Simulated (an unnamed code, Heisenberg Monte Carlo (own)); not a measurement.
# Pt/1 ML Fe on Pt(001), 2 substrate layers: the spin model worked by hand

Given the computed couplings of Pt/1 ML Fe on Pt(001), 2 substrate layers, work out by hand what they imply, and check the program's own numbers.

Main program and level: unnamed code; PBEsol; plane-wave spin-polarised DFT, collinear, PAW, exchange couplings from one run's states; PAW set soft_1.

In doubt: couplings from runs with rigid moments are approximate, which bears on exchange couplings and what follows from them.

## 1. The structure

The cell holds 4 atoms: 3 Pt and 1 Fe. Cell: a = 2.773 Å, b = 2.773 Å, c = 19.516 Å, α = 90.0°, β = 90.0°, γ = 90.0°. pseudomorphic film on a typed substrate lattice, hard-sphere layer spacings, unrelaxed, 14 A of vacuum. Vacuum lies along c.

## 2. The couplings

input.yaml reads:

```yaml
crystal:
  lattice:
    - [2.773131, 0.0, 0.0]
    - [0.0, 2.773131, 0.0]
    - [0.0, 0.0, 19.515717]
  atoms:
    - { symbol: Pt, position: [0.0, 0.0, 0.358685] }
    - { symbol: Pt, position: [0.5, 0.5, 0.459163] }
    - { symbol: Fe, position: [0.0, 0.0, 0.550239], spin: 3.0 }
    - { symbol: Pt, position: [0.5, 0.5, 0.641315] }
magnetization:
  spin_polarized: true
kpoints:
  mp_grid: { grid: [12, 12, 1] }
  band_path:
    path: [[0.0, 0.0, 0.0], [0.0, 0.5, 0.0], [0.5, 0.5, 0.0], [0.0, 0.0, 0.0]]
    npoints: 11
hamiltonian:
  xc: pbesol
  pseudopotentials: { kind: paw, paw: { folder: soft_1 }, xc_functional: pbe }
scf:
  occupations: { method: fermi_dirac, width: 0.15 }
  lower_state_search: "off"
output:
  write_bands: true
  eigenstates:
    nscf_kmesh: { grid: [18, 18, 1] }
    top_band: c70
    exchange_couplings: { magnetic: [{ species: Fe }] }
checkpoint:
  read: ground.run
```

The run is started by

```sh
$ dft run input.yaml --threads 4 --pin off --max-ram 8192MiB --backend cpu --events-out ev --progress --plain --runs-dir out
```

Numbers of over 12 decimals in the logs are rounded to 6 here.

What it wrote:

```text
[...]
k-point 0 ↑: bands = [... 31 lower, 3.1945, 3.9272, 4.0125, 4.0125, 4.7111, 4.8674, 4.8674, 5.0368, ... 6 higher]
  k-point 1 ↑: bands = [... 31 lower, 3.4605, 3.6301, 3.6351, 4.2001, 4.4109, 4.5612, 4.8555, 4.9966, ... 6 higher]
  k-point 2 ↑: bands = [... 31 lower, 3.2027, 3.3085, 3.5637, 4.1931, 4.2203, 4.3450, 4.6929, 4.9866, ... 6 higher]
  k-point 27 ↓: bands = [... 31 lower, 5.5922, 6.1079, 6.1197, 6.2389, 6.5587, 8.0792, 8.0792, 11.0009, ... 6 higher]
[key lines of the parts left out:]
SCF converged after 3 iterations
Magnetization: 3.6533 μB (36.8267 up, 33.1733 down)
Free energy (F): -41603.710527 eV
Fermi energy:    4.944735 eV
```

Elapsed: 4.1 min, on 4 threads of Arm Neoverse V2, shared host; peak memory 2.2 GiB; 16 min of CPU time.

This run about the ferromagnetic state, at constrained moments, gave the couplings below. The convention is E = −Σ J_ij e_i·e_j over ordered pairs of unit vectors, so every pair counts twice and J > 0 favours parallel moments. The Fe atoms that carry the moments see the same couplings, so one of them stands for all; s is +1 for neighbours whose moment is parallel in this state and −1 for opposed ones.

```csv
distance (Å),neighbours z,s,J (meV)
2.77,4,+1,9.47
3.92,4,+1,5.97
5.55,4,+1,-2.63
6.20,8,+1,-0.483
```

Shells beyond 6.20 Å are left out: from this cut on the running sum stays, over the next shells, within 2.5 % of the sum out to 8.3 Å, so closeness to the program's value is partly built in; the exercise shows the formula.

## 3. The molecular field

Replace the neighbours of one spin by their thermal mean, ⟨e_j⟩ = s_j m ẑ. Since each pair enters the energy twice, the spin feels E = −h e_z with h = 2 J₀ m and J₀ = Σ z s J. A classical unit vector in this field has m = L(h/k_BT), and the Langevin function starts as L(x) ≈ x/3. A solution with m ≠ 0 first appears where 2 J₀/(3 k_BT) = 1.

| distance (Å) | z × s × J | term (meV) | running J₀ (meV) | 2 J₀/3k_B (K) |
| --- | --- | --- | --- | --- |
| 2.77 | 4 × (+1) × (9.47) | 37.9 | 37.9 | 293 |
| 3.92 | 4 × (+1) × (5.97) | 23.9 | 61.8 | 478 |
| 5.55 | 4 × (+1) × (-2.63) | -10.5 | 51.2 | 396 |
| 6.20 | 8 × (+1) × (-0.483) | -3.86 | 47.4 | 367 |

With k_B = 0.08617 meV/K: T = 2 × 47.38 / (3 × 0.08617) = 367 K. The program, summing all shells, gives 366 K.

## 4. A magnon energy

A small precession e_i ∝ exp(iq·R_i) about the ferromagnet obeys ħω(q) = (2g/μ)[J(0) − J(q)], without damping, with g = 2, μ = 3.644 the moment in Bohr magnetons that a rotation carries, and J(q) = Σ J cos(q·R). At the point X, q = (0.000, 0.500, 0.000) in fractions of the reciprocal vectors:

| distance (Å) | z | Σ cos(q·R) | (z − Σ cos) × J (meV) |
| --- | --- | --- | --- |
| 2.77 | 4 | 0.00 | 37.9 |
| 3.92 | 4 | -4.00 | 47.8 |
| 5.55 | 4 | 4.00 | 0 |
| 6.20 | 8 | 0.00 | -3.86 |

The sum is 81.8 meV, so ħω = 4 × 81.78 / 3.644 = 89.8 meV. The program's branch has 91.8 meV there.

## 5. Energies of other orders

The energy of a collinear order is −Σ z s J a spin, with the signs s of that order. Summed by program over every pair out to 8.3 Å, against the free energies of self-consistent runs at a smearing of 0.15 eV (meV a magnetic atom, above «ferro +»; q in fractions of the reciprocal vectors of the smallest cell):

| typed order | from the couplings | self-consistent | largest moment (μB) |
| --- | --- | --- | --- |
| antiferro q=(1/2,1/2,0) +− | 69.4 | 62.2 | 3.01 |
| antiferro q=(0,1/2,0) +− | 82.4 | 71.0 | 3.01 |

## 6. What came out

```json
{
  "J₀ from the table": "47.4 meV",
  "mean-field temperature by hand": "367 K",
  "mean-field temperature of the program": "366 K",
  "magnon at X, by hand and by the program": "89.8 and 91.8 meV"
}
```

The table gives J₀ = 47.4 meV and a mean-field temperature of 367 K, 0.21 % from the program's value. Summed by distance, the neighbours at 2.77 Å support the order most, with 37.9 meV. The negative terms, 2 of 4, work against the order and lower J₀ by 14.4 meV together. The couplings miss the energies of the other orders by up to 16 %; leaving out the last 1 Å of pairs moves the sums by up to 1.38 meV.

What this leaves open: Isotropic couplings in fewer than three dimensions give no order above 0 K, so the mean-field number is a scale of the couplings and no transition. Couplings at another state differ pair by pair by 23 % of their summed size (both at constrained moments), so a Heisenberg model is only rough here. In sibling runs with other settings (the kind of rotation and the functional; 2 of 5 at rigid moments) the mean-field temperature, where this order stays the lowest by its couplings, runs from 318 to 423 K; it is not, or not firmly, in 1 (rigid moments). This exercise is set only for crystals whose listed pairs give the program's mean-field value within 4 %, so that agreement is no test of the method. Temperatures are for classical spins of fixed length. The self-consistent state leaves out spin–orbit coupling, though moments sit on 4d or 5d atoms. The program's own search for lower states was off in the run that this rests on.

[Logs and program files are shortened in this print: banners, set-up blocks, solver, clock and traceback lines can be left out without a mark of their own.]

[Logs are printed without paths, hosts, clocks, repeated set-up lines and the standing remarks that a program may print on its own settings, such as how far it seeks lower states.]

[Hosts, paths, dates, database ids (printed as entryN), source tags and the programs' standing remarks are cut or masked in the printed files.]

[Where a cell is said to come from a database of computed structures, the database is the Materials Project.]
